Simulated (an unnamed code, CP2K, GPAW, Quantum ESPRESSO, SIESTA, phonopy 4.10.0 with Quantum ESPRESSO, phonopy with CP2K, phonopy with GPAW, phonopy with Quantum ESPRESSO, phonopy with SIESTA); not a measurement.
# KSrBr3 (Pm-3m): zone-centre modes from displaced atoms

Wanted: relaxed cell and Γ modes of KSrBr3 (Pm-3m), from more than one program.

Main program and level: Quantum ESPRESSO 7.5; DFT PBEsol, scalar-relativistic, plane waves, PseudoDojo norm-conserving pseudopotentials (first level).

The structure was built from a prototype and need not be the compound's stable phase.

**1. Set-up**

It takes space group Pm-3m (No. 221, cubic). Conventional cell: a = 6.092 Å, b = 6.092 Å, c = 6.092 Å, α = 90.00°, β = 90.00°, γ = 90.00°. K has 12 Br at 4.31 Å nearest. Nearest to Sr lie 6 Br at 3.05 Å. Nearest to Br lie 2 Sr at 3.05 Å. Farther neighbours and most contacts between anions are not listed.

**2. A probe with smearing**

A cheap run with smearing and empty bands tells whether the crystal has a gap, which sets the smearing width and the k meshes later on.

This step: DFT PBEsol, scalar-relativistic, plane waves, PAW; PAW set soft_1 (unnamed code).

Contents of input.yaml:

```yaml
crystal:
  lattice:
    - [6.0916, 0.0, 0.0]
    - [0.0, 6.0916, 0.0]
    - [0.0, 0.0, 6.0916]
  atoms:
    - { symbol: K, position: [0.0, 0.0, 0.0] }
    - { symbol: Sr, position: [0.5, 0.5, 0.5] }
    - { symbol: Br, position: [0.5, 0.5, 0.0] }
    - { symbol: Br, position: [0.5, 0.0, 0.5] }
    - { symbol: Br, position: [0.0, 0.5, 0.5] }
kpoints:
  mp_grid: { grid: [4, 4, 4] }
hamiltonian:
  xc: pbesol
  pseudopotentials: { kind: paw, paw: { folder: soft_1 }, xc_functional: pbe }
scf:
  occupations: { method: gaussian, width: 0.1 }
output:
  forces: true
  stress: true
  eigenvalues: true
```

Run with:

```bash
dft run input.yaml --threads 4 --pin off --max-ram 9216MiB --backend cpu --events-out ev --progress --plain --runs-dir out
```

Numbers of over 12 decimals in the logs are rounded to 6 here.

The log of the run:

```text
Engine: dft, x86_64-unknown-linux-gnu
Pseudopotentials: kind: paw
Pseudopotential: K, paw, valence charge 9, recommended cutoff 420 eV (normal), soft_1/K.paw
Pseudopotential: Sr, paw, valence charge 10, recommended cutoff 420 eV (normal), soft_1/Sr.paw
Pseudopotential: Br, paw, valence charge 7, recommended cutoff 420 eV (normal), soft_1/Br.paw
Functional definition: PBEsol
  exchange = pbesol_x
  correlation = pbesol_c
Crystal: 5 atoms, lattice volume = 226.045 Å³
Basis set: ecut = 420 eV, 4385 PW (Γ), exchange–correlation on 90×90×90 points (8 copies of the dense FFT grid, shifted against one another)
Bands: 25, of which v1, the nominal top of the filled ones, is band 20 counted from 1 (19 counted from 0)
Symmetry: 48 space group operations
Space group: Pm-3m (ITA 221), of the structure as read, at distance tolerance 6.1e-5 Å
k-points: 10 of 64
Non-local potential: K, projectors of the file, l = 0: 3, l = 1: 2, l = 2: 2
[...]
Σ components = -13226.986211   (vs F -13226.986211, Δ=0.00e0)
--- Forces (eV/Å), atoms counted from 1 ---
  atom   1  K     -0.00000000     0.00000000     0.00000000
  atom   2  Sr    -0.00000000    -0.00000000     0.00000000
  atom   3  Br    -0.00000000     0.00000000    -0.00000000
  atom   4  Br    -0.00000000     0.00000000    -0.00000000
  atom   5  Br     0.00000000    -0.00000000    -0.00000000
  max |Σ_I F_I| component: 1.97e-30 eV/Å
--- Stress (GPa, compression-positive) ---
       -1.584282       0.000000       0.000000
        0.000000      -1.584282       0.000000
        0.000000       0.000000      -1.584282
  P = ⅓ Tr σ = -1.5843 GPa (-15.843 kbar)
--- Band table (eV; the first three rows and the last of 10) ---
  k-point 0: bands = [... 16 lower, 0.0023, 0.1486, 0.1486, 0.1486, 4.0053, 5.5645, 5.5645, 5.5645]
  k-point 1: bands = [... 16 lower, -0.0984, -0.0420, 0.1079, 0.1079, 4.5259, 5.6381, 6.0016, 6.0016]
  k-point 2: bands = [... 16 lower, -0.2516, -0.0848, 0.0932, 0.0932, 5.5763, 5.5987, 5.7216, 6.5890]
  k-point 9: bands = [... 16 lower, -0.8441, 0.4042, 0.4042, 0.4042, 5.4313, 6.6482, 6.6482, 6.6482]
[key lines of the parts left out:]
SCF converged after 9 iterations
Free energy (F): -13226.986211 eV
Fermi energy:    2.207014 eV
```

Elapsed: 1.8 s, on 4 threads of Intel Xeon at 2.70GHz, shared host; peak memory 0.53 GiB.

Worked out from the results:

```
pressure          : -1.584 GPa
gap on the k-mesh : 3.601 eV
volume per atom   : 45.21 Å³
```

A gap of 3.6 eV opens on this mesh, so the crystal is taken as an insulator; the start stands at -1.6 GPa.

**3. The level's own cell, Quantum ESPRESSO PBEsol**

A level has its own equilibrium cell, which is sought here; levels that aren't relaxed below take the first one's cell. Plane waves with PseudoDojo NC potentials: the basis doesn't move with the atoms and converges with the cutoff.

This step: DFT PBEsol, scalar-relativistic, plane waves, PseudoDojo norm-conserving pseudopotentials (Quantum ESPRESSO 7.5).

Contents of relax.py:

```python
import os
import numpy as np
from ase.io import read, write
from ase.calculators.espresso import Espresso, EspressoProfile
from ase.constraints import FixSymmetry
from ase.optimize import BFGS
from ase.filters import FrechetCellFilter

def calculator(label):
    return Espresso(profile=EspressoProfile(command='mpirun -n 4 pw.x -nk 4', pseudo_dir=os.path.abspath('pseudo')), directory=label,
                    pseudopotentials={'K': 'K.upf', 'Sr': 'Sr.upf', 'Br': 'Br.upf'}, kpts=(4, 4, 4),
                    input_data=dict(ecutwfc=77.0, ecutrho=308.0, occupations='smearing', smearing='gaussian', degauss=0.002, conv_thr=1e-10,
                                    mixing_beta=0.7, electron_maxstep=200, tprnfor=True, tstress=True, disk_io='none'))

atoms = read('POSCAR')
atoms.set_constraint(FixSymmetry(atoms, symprec=1e-3))
atoms.calc = calculator('relax')
opt = BFGS(FrechetCellFilter(atoms), trajectory='relax.traj')
if not opt.run(fmax=0.002, steps=80):
    raise RuntimeError('relaxation not converged')
print('cell', atoms.cell.cellpar().round(4), 'volume per atom', round(atoms.get_volume() / len(atoms), 4))
```

Contents of POSCAR:

```
K  Sr Br
 1.0000000000000000
     6.0915999999999997    0.0000000000000000    0.0000000000000000
     0.0000000000000000    6.0915999999999997    0.0000000000000000
     0.0000000000000000    0.0000000000000000    6.0915999999999997
 K   Sr  Br 
   1   1   3
Direct
  0.0000000000000000  0.0000000000000000  0.0000000000000000
  0.5000000000000000  0.5000000000000000  0.5000000000000000
  0.5000000000000000  0.5000000000000000  0.0000000000000000
  0.5000000000000000  0.0000000000000000  0.5000000000000000
  0.0000000000000000  0.5000000000000000  0.5000000000000000
```

Run with:

```bash
python relax.py
```

The log of the run:

```text
[clock times left out]
Step          Energy          fmax
BFGS:    0    -3039.104083        0.449957
BFGS:    1    -3039.112622        0.436316
BFGS:    2    -3039.230367        0.070633
BFGS:    3    -3039.232902        0.010255
BFGS:    4    -3039.232951        0.000186
cell [ 5.8737  5.8737  5.8737 90.     90.     90.    ] volume per atom 40.5298
```

Hardware: 4 MPI ranks.

Step by step:

```
step  energy less that of the first step (eV)  volume (Å³)
   1                                   0.0000       226.04
   2                                  -0.0085       225.17
   3                                  -0.1263       199.71
   4                                  -0.1288       203.08
   5                                  -0.1289       202.65
```

```
conventional cell, symmetrised  before  after   change
                         a (Å)   6.092  5.874   -3.6 %
                         b (Å)   6.092  5.874   -3.6 %
                         c (Å)   6.092  5.874   -3.6 %
              volume (Å³/atom)   45.21  40.53  -10.4 %
```

The relaxed structure:

```xyz
5
Lattice="5.8737 0.0000 0.0000 0.0000 5.8737 0.0000 0.0000 0.0000 5.8737" Properties=species:S:1:pos:R:3 pbc="T T T"
K     0.0000    0.0000    0.0000
Sr    2.9369    2.9369    2.9369
Br    2.9369    2.9369    0.0000
Br    2.9369    0.0000    2.9369
Br    0.0000    2.9369    2.9369
```

Worked out from the results:

```yaml
volume_per_atom: 40.53 Å³
```

The cutoff is raised for this step, since the stress converges more slowly than the forces and a low one would shrink the cell.

**4. Displaced cells, Quantum ESPRESSO PBEsol (own cell)**

At the zone centre all cells move alike, so single atoms of the unit cell are moved, by 0.01 Å along the few directions that symmetry leaves unlike.

Contents of forces.py:

```python
import os
import numpy as np
from ase.io import read, write
from ase.calculators.espresso import Espresso, EspressoProfile
from glob import glob

def calculator(label):
    return Espresso(profile=EspressoProfile(command='mpirun -n 4 pw.x -nk 4', pseudo_dir=os.path.abspath('pseudo')), directory=label,
                    pseudopotentials={'K': 'K.upf', 'Sr': 'Sr.upf', 'Br': 'Br.upf'}, kpts=(4, 4, 4),
                    input_data=dict(ecutwfc=66.0, ecutrho=264.0, occupations='smearing', smearing='gaussian', degauss=0.002, conv_thr=1e-10,
                                    mixing_beta=0.7, electron_maxstep=200, tprnfor=True, tstress=False, disk_io='none'))

forces = []
for name in sorted(glob('POSCAR-*')):
    atoms = read(name, format='vasp')
    atoms.calc = calculator(name.replace('POSCAR', 'disp'))
    forces.append(atoms.get_forces())
    print(name, 'energy', round(atoms.get_potential_energy(), 6), 'eV  largest force', round(float(abs(forces[-1]).max()), 5), 'eV/A', flush=True)
np.save('forces.npy', np.array(forces))
```

Contents of POSCAR:

```
K  Sr Br
 1.0000000000000000
     5.8737411999999978    0.0000000000000000    0.0000000000000000
     0.0000000000000000    5.8737411999999978    0.0000000000000000
     0.0000000000000000    0.0000000000000000    5.8737411999999978
 K   Sr  Br 
   1   1   3
Direct
  0.0000000000000000  0.0000000000000000  0.0000000000000000
  0.5000000000000000  0.5000000000000000  0.5000000000000000
  0.5000000000000000  0.5000000000000000  0.0000000000000000
  0.5000000000000000  0.0000000000000000  0.5000000000000000
  0.0000000000000000  0.5000000000000000  0.5000000000000000
```

Contents of displace.py:

```python
import phonopy
from phonopy.interface.calculator import read_crystal_structure, write_supercells_with_displacements

cell, info = read_crystal_structure('POSCAR', interface_mode='vasp')
ph = phonopy.Phonopy(cell, supercell_matrix=[1, 1, 1], primitive_matrix='P')
ph.generate_displacements(distance=0.01)
write_supercells_with_displacements('vasp', ph.supercell, ph.supercells_with_displacements)
ph.save('phonopy_disp.yaml')
print(len(ph.supercells_with_displacements), 'displaced supercells of', len(ph.supercell), 'atoms')
```

Run with:

```bash
python displace.py
python forces.py
```

The log of the run:

```text
POSCAR-001 energy -3039.231347 eV  largest force 0.00297 eV/A
POSCAR-002 energy -3039.231099 eV  largest force 0.0469 eV/A
POSCAR-003 energy -3039.23119 eV  largest force 0.04036 eV/A
```

The largest force components lie between 0.0030 and 0.047 eV/Å; forces this small want a tight SCF.

**5. Force constants by phonopy, Quantum ESPRESSO PBEsol (own cell)**

Forces over shifts give the constants, symmetry fills in the rest, and the drift of the forces is removed so that the acoustic modes vanish at Γ.

Contents of phonons.py:

```python
import numpy as np
import phonopy

ph = phonopy.load('phonopy_disp.yaml', produce_fc=False, is_nac=False)
f = np.load('forces.npy')
ph.forces = f - f.mean(axis=1, keepdims=True)
ph.produce_force_constants()
ph.symmetrize_force_constants()
ph.run_qpoints([[0, 0, 0]])
print('THz', np.round(ph.qpoints.frequencies[0], 3))
ph.set_irreps([0, 0, 0], degeneracy_tolerance=0.05)
ph.show_irreps()
```

Run with:

```bash
python phonons.py
```

The log of the run:

```text
THz [-1.667 -1.667 -1.667 -0.627 -0.627 -0.627 -0.    -0.     0.     1.588
  1.588  1.588  5.404  5.404  5.404]

-------------------------------
  Irreducible representations
-------------------------------
q-point: [0. 0. 0.]
Point group: m-3m
Point group at q-point: m-3m

Original rotation matrices:

     1         2         3         4         5         6
 --------  --------  --------  --------  --------  --------
  1  0  0  -1  0  0   0 -1  0   0  1  0  -1  0  0   1  0  0
  0  1  0   0 -1  0   1  0  0  -1  0  0   0 -1  0   0  1  0
  0  0  1   0  0 -1   0  0  1   0  0 -1   0  0  1   0  0 -1

     7         8         9        10        11        12
 --------  --------  --------  --------  --------  --------
  0  1  0   0 -1  0   1  0  0  -1  0  0   0 -1  0   0  1  0
 -1  0  0   1  0  0   0 -1  0   0  1  0  -1  0  0   1  0  0
  0  0  1   0  0 -1   0  0 -1   0  0  1   0  0 -1   0  0  1

    13        14        15        16        17        18
 --------  --------  --------  --------  --------  --------
 -1  0  0   1  0  0   0  1  0   0 -1  0   0  0  1   0  0 -1
  0  1  0   0 -1  0   1  0  0  -1  0  0   1  0  0  -1  0  0
  0  0 -1   0  0  1   0  0 -1   0  0  1   0  1  0   0 -1  0

    19        20        21        22        23        24
 --------  --------  --------  --------  --------  --------
  0  0  1   0  0 -1   0  0  1   0  0 -1   0  0  1   0  0 -1
  0 -1  0   0  1  0  -1  0  0   1  0  0   0  1  0   0 -1  0
  1  0  0  -1  0  0   0 -1  0   0  1  0  -1  0  0   1  0  0

    25        26        27        28        29        30
 --------  --------  --------  --------  --------  --------
  0  0 -1   0  0  1   0  0 -1   0  0  1   0  0 -1   0  0  1
  1  0  0  -1  0  0   0 -1  0   0  1  0  -1  0  0   1  0  0
  0 -1  0   0  1  0  -1  0  0   1  0  0   0  1  0   0 -1  0

    31        32        33        34        35        36
 --------  --------  --------  --------  --------  --------
  0  0 -1   0  0  1   0  1  0   0 -1  0   1  0  0  -1  0  0
[...]
37        38        39        40        41        42
 --------  --------  --------  --------  --------  --------
[...]
43        44        45        46        47        48
 --------  --------  --------  --------  --------  --------
[...]
Transformation matrix:

 1.000  0.000  0.000
 0.000  1.000  0.000
 0.000  0.000  1.000

Rotation matrices after transformation matrix:

     E         i        C4        S4       C4^2       sgh
 --------  --------  --------  --------  --------  --------
[...]
C4        S4       C4^2       sgh       C2        sgd
 --------  --------  --------  --------  --------  --------
[...]
C4^2       sgh       C2        sgd       C3        S6
 --------  --------  --------  --------  --------  --------
[...]
C2        sgd       C3        S6        C4        S4
 --------  --------  --------  --------  --------  --------
[...]
C3        S6        C2        sgd       C3        S6
 --------  --------  --------  --------  --------  --------
[...]
C4        S4        C3        S6        C4        S4
 --------  --------  --------  --------  --------  --------
[...]
0  1  0   0 -1  0   0  0  1   0  0 -1   0  0  1   0  0 -1
  1  0  0  -1  0  0   1  0  0  -1  0  0   0 -1  0   0  1  0

    C3        S6        C2        sgd       C3        S6
 --------  --------  --------  --------  --------  --------
  0 -1  0   0  1  0  -1  0  0   1  0  0   0 -1  0   0  1  0
  0  0  1   0  0 -1   0  0  1   0  0 -1   0  0 -1   0  0  1
 -1  0  0   1  0  0   0  1  0   0 -1  0   1  0  0  -1  0  0

    C2        sgd       C3        S6        C4        S4
 --------  --------  --------  --------  --------  --------
 -1  0  0   1  0  0   0  1  0   0 -1  0   1  0  0  -1  0  0
  0  0 -1   0  0  1   0  0 -1   0  0  1   0  0 -1   0  0  1
  0 -1  0   0  1  0  -1  0  0   1  0  0   0  1  0   0 -1  0

Character table:

  1 (  -1.667): T1u
    ( 3,   0.0) ( 3, 180.0) ( 1,   0.0) ( 1, 180.0) ( 1, 180.0) ( 1,   0.0)
    ( 1,   0.0) ( 1, 180.0) ( 1, 180.0) ( 1,   0.0) ( 1, 180.0) ( 1,   0.0)
    ( 1, 180.0) ( 1,   0.0) ( 1, 180.0) ( 1,   0.0) ( 0,   0.0) ( 0,   0.0)
    ( 1, 180.0) ( 1,   0.0) ( 0,   0.0) ( 0,   0.0) ( 1,   0.0) ( 1, 180.0)
    ( 0,   0.0) ( 0,   0.0) ( 1, 180.0) ( 1,   0.0) ( 0,   0.0) ( 0,   0.0)
    ( 1,   0.0) ( 1, 180.0) ( 0,   0.0) ( 0,   0.0) ( 1,   0.0) ( 1, 180.0)
    ( 0,   0.0) ( 0,   0.0) ( 1, 180.0) ( 1,   0.0) ( 0,   0.0) ( 0,   0.0)
    ( 1, 180.0) ( 1,   0.0) ( 0,   0.0) ( 0,   0.0) ( 1,   0.0) ( 1, 180.0)

  4 (  -0.627): T2u
    ( 3,   0.0) ( 3, 180.0) ( 1, 180.0) ( 1,   0.0) ( 1, 180.0) ( 1,   0.0)
    ( 1, 180.0) ( 1,   0.0) ( 1, 180.0) ( 1,   0.0) ( 1,   0.0) ( 1, 180.0)
    ( 1, 180.0) ( 1,   0.0) ( 1,   0.0) ( 1, 180.0) ( 0,   0.0) ( 0,   0.0)
    ( 1,   0.0) ( 1, 180.0) ( 0,   0.0) ( 0,   0.0) ( 1, 180.0) ( 1,   0.0)
    ( 0,   0.0) ( 0,   0.0) ( 1,   0.0) ( 1, 180.0) ( 0,   0.0) ( 0,   0.0)
    ( 1, 180.0) ( 1,   0.0) ( 0,   0.0) ( 0,   0.0) ( 1, 180.0) ( 1,   0.0)
    ( 0,   0.0) ( 0,   0.0) ( 1,   0.0) ( 1, 180.0) ( 0,   0.0) ( 0,   0.0)
    ( 1,   0.0) ( 1, 180.0) ( 0,   0.0) ( 0,   0.0) ( 1, 180.0) ( 1,   0.0)

  7 (  -0.000): T1u
[...]
10 (   1.588): T1u
[...]
13 (   5.404): T1u
    ( 3,   0.0) ( 3, 180.0) ( 1,   0.0) ( 1, 180.0) ( 1, 180.0) ( 1,   0.0)
    ( 1,   0.0) ( 1, 180.0) ( 1, 180.0) ( 1,   0.0) ( 1, 180.0) ( 1,   0.0)
    ( 1, 180.0) ( 1,   0.0) ( 1, 180.0) ( 1,   0.0) ( 0,   0.0) ( 0,   0.0)
    ( 1, 180.0) ( 1,   0.0) ( 0,   0.0) ( 0,   0.0) ( 1,   0.0) ( 1, 180.0)
    ( 0,   0.0) ( 0,   0.0) ( 1, 180.0) ( 1,   0.0) ( 0,   0.0) ( 0,   0.0)
    ( 1,   0.0) ( 1, 180.0) ( 0,   0.0) ( 0,   0.0) ( 1,   0.0) ( 1, 180.0)
    ( 0,   0.0) ( 0,   0.0) ( 1, 180.0) ( 1,   0.0) ( 0,   0.0) ( 0,   0.0)
    ( 1, 180.0) ( 1,   0.0) ( 0,   0.0) ( 0,   0.0) ( 1,   0.0) ( 1, 180.0)
```

Worked out from the results:

```yaml
highest_optical_zone_centre_mode_no_lo_to_term: 180.3 cm⁻¹
lowest_optical_zone_centre_mode: -55.59 cm⁻¹
```

No LO-TO term; unit eigenvectors of the mass-weighted matrix. The modes at Γ (shares of kinetic energy by element, %) (negative means imaginary):

```
mode  frequency (cm⁻¹)  symmetry  K %  Sr %  Br %
   1             -55.6       T1u   77     0    22
   2             -55.6       T1u   77     0    22
   3             -55.6       T1u   77     0    22
   4             -20.9       T2u    0     0   100
   5             -20.9       T2u    0     0   100
   6             -20.9       T2u    0     0   100
   7               0.0       T1u   11    24    65
   8               0.0       T1u   11    24    65
   9               0.0       T1u   11    24    65
  10              53.0       T1u   12    34    54
  11              53.0       T1u   12    34    54
  12              53.0       T1u   12    34    54
  13             180.3       T1u    0    42    58
  14             180.3       T1u    0    42    58
  15             180.3       T1u    0    42    58
```

Displacements in mode 3 (-55.6 cm⁻¹), the largest set to 1:
```
K1  -0.04  1.00  0.06
Sr2  0.00  0.03  0.00
Br3  0.01 -0.27  0.00
Br4  0.01  0.01 -0.02
Br5  0.00 -0.27 -0.02
```

Displacements in mode 11 (53.0 cm⁻¹), the largest set to 1:
```
K1   0.08  0.77 -0.88
Sr2 -0.09 -0.88  1.00
Br3  0.07  0.64  0.80
Br4  0.07 -0.70 -0.73
Br5 -0.07  0.64 -0.73
```

The lowest optical mode at Γ is imaginary, 56i cm⁻¹.

**6. Displaced cells, SIESTA PBEsol SZP**

Strictly confined atomic orbitals (SZP) keep the basis small; forces then carry an error of the basis and a ripple from the real-space grid.

This step: DFT PBEsol, numerical atomic orbitals (SZP), PseudoDojo norm-conserving pseudopotentials converted to PSML (SIESTA 5.4.2).

Contents of forces.py:

```python
import os
import numpy as np
from ase.io import read, write
from ase.units import Rydberg
from ase.calculators.siesta import Siesta
from ase.calculators.siesta.parameters import Species
from glob import glob

def calculator(label):
    return Siesta(label='siesta', directory=label, command='mpirun -n 4 siesta < PREFIX.fdf > PREFIX.out', xc='PBEsol', basis_set='SZP',
                  energy_shift=0.002 * Rydberg, mesh_cutoff=800 * Rydberg, spin='non-polarized', pseudo_path=os.path.abspath('pseudo'), symlink_pseudos=True,
                  species=[Species(symbol=e, basis_set='SZP', pseudopotential=e + '.psml') for e in ['K', 'Sr', 'Br']],
                  fdf_arguments={'kgrid.MonkhorstPack': ['4 0 0 0.0', '0 4 0 0.0', '0 0 4 0.0'], 'SCF.DM.Tolerance': 1e-6, 'MaxSCFIterations': 200, 'SCF.MustConverge': True,
                                 'ElectronicTemperature': '0.01 eV', 'SCF.Mixer.Weight': 0.2, 'SCF.Mixer.History': 8, 'Diag.ParallelOverK': True,
                                 'Grid.CellSampling': ['0.5 0.5 0.0', '0.5 0.0 0.5', '0.0 0.5 0.5']})

forces = []
for name in sorted(glob('POSCAR-*')):
    atoms = read(name, format='vasp')
    atoms.calc = calculator(name.replace('POSCAR', 'disp'))
    forces.append(atoms.get_forces())
    print(name, 'energy', round(atoms.get_potential_energy(), 6), 'eV  largest force', round(float(abs(forces[-1]).max()), 5), 'eV/A', flush=True)
np.save('forces.npy', np.array(forces))
```

POSCAR is that of step 4.

displace.py is that of step 4.

Run with:

```bash
python displace.py
python forces.py
```

The log of the run:

```text
POSCAR-001 energy -3036.13504 eV  largest force 0.00286 eV/A
POSCAR-002 energy -3036.134634 eV  largest force 0.08508 eV/A
POSCAR-003 energy -3036.134797 eV  largest force 0.06824 eV/A
```

Hardware: 4 MPI ranks.

Worked out from the results:

```yaml
net_force_left_over_by_displaced_cell: 0, 1.60e-4, 2.00e-5 eV/Å
```

The largest force components lie between 0.0029 and 0.085 eV/Å; forces this small want a tight SCF.

(Continued in part 2 of 3.)

[Host names and launcher messages were left out of these logs when they were recorded.]

[Logs are printed without paths, hosts, clocks, repeated set-up lines and the standing remarks that a program may print on its own settings, such as how far it seeks lower states.]

[Hosts, paths, dates, database ids (printed as entryN), source tags and the programs' standing remarks are cut or masked in the printed files.]
